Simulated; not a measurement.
Records of electronic-structure calculations.

```cif
data_hf3mg16se3s3
_symmetry_space_group_name_H-M 'P 1'
_symmetry_Int_Tables_number 1
_cell_length_a 6.4086
_cell_length_b 6.4086
_cell_length_c 31.1817
_cell_angle_alpha 90.000
_cell_angle_beta 90.000
_cell_angle_gamma 120.000
_cell_volume 1109.06
loop_
_atom_site_label
_atom_site_type_symbol
_atom_site_fract_x
_atom_site_fract_y
_atom_site_fract_z
_atom_site_occupancy
Mg1 Mg 0.16667 0.33333 0.27260 1
Mg2 Mg 0.16667 0.83333 0.27260 1
Mg3 Mg 0.66667 0.33333 0.27260 1
Mg4 Mg 0.66667 0.83333 0.27260 1
Mg5 Mg 0.00000 0.00000 0.35619 1
Mg6 Mg 0.00000 0.50000 0.35619 1
Mg7 Mg 0.50000 0.00000 0.35619 1
Mg8 Mg 0.50000 0.50000 0.35619 1
Mg9 Mg 0.16176 0.33058 0.43806 1
Mg10 Mg 0.16667 0.83333 0.43878 1
Mg11 Mg 0.66942 0.33118 0.43806 1
Mg12 Mg 0.66882 0.83824 0.43806 1
Mg13 Mg 0.99758 0.99853 0.52025 1
Mg14 Mg 0.00147 0.49905 0.52025 1
Mg15 Mg 0.50095 0.00242 0.52025 1
Mg16 Mg 0.50000 0.50000 0.51284 1
Se17 Se 0.50000 0.50000 0.59621 1
Se18 Se 0.83333 0.16667 0.59303 1
Se19 Se 0.16667 0.83333 0.59295 1
Hf20 Hf 0.49979 0.16673 0.64898 1
Hf21 Hf 0.83327 0.83306 0.64898 1
Hf22 Hf 0.16694 0.50021 0.64898 1
S23 S 0.50028 0.83286 0.69265 1
S24 S 0.83257 0.49972 0.69265 1
S25 S 0.16714 0.16743 0.69265 1
_calc_subject 'Simulated STM of 1T-HfSSe on Mg(0001)'
_calc_method 'plane-wave DFT, PBE-D3(BJ), built-in PAW; Tersoff-Hamann images (and 1 further level or step)'
_calc_program 'unnamed code'
_calc_settings_of_one_run 'cutoff 420 eV, 12×12×1 k-mesh, Fermi-Dirac occupations, smearing width 0.05 eV, surface 1T-HfSSe on Mg(0001), biases (-0.3, -1, -2, 0.3, 1, 2) V, heights (3.5) Å, PAW set soft 2'
_calc_cost '4 runs, 4.4 min in all on 8 threads of Intel Xeon Platinum 8175M at 2.50GHz (Skylake/Cascade Lake), shared host (the runs of this entry)'
_calc_notes 'The program’s warnings: xc potential rough in thin density. The metal is strained in the plane to fit the layer, and one registry was run. Spin-orbit coupling is left out, which matters for the bands of elements this heavy.'
_calc_work_function '4.81 eV'
_calc_filled_states_sample_bias_minus_0p3_v_setpoint_the_mean_density_at_3p5_a 'corrugation 0.50 Å, highest over S'
_calc_filled_states_sample_bias_minus_1_v_setpoint_the_mean_density_at_3p5_a 'corrugation 0.52 Å, highest over S'
_calc_filled_states_sample_bias_minus_2_v_setpoint_the_mean_density_at_3p5_a 'corrugation 0.46 Å, highest over S'
_calc_empty_states_sample_bias_plus_0p3_v_setpoint_the_mean_density_at_3p5_a 'corrugation 0.33 Å, highest over S'
_calc_empty_states_sample_bias_plus_1_v_setpoint_the_mean_density_at_3p5_a 'corrugation 0.34 Å, highest over S'
_calc_empty_states_sample_bias_plus_2_v_setpoint_the_mean_density_at_3p5_a 'corrugation 0.31 Å, highest over S'
```

[Logs are printed without paths, hosts, clocks, repeated set-up lines and the standing remarks that a program may print on its own settings, such as how far it seeks lower states.]

[Hosts, paths, dates, database ids (printed as entryN), source tags and the programs' standing remarks are cut or masked in the printed files.]
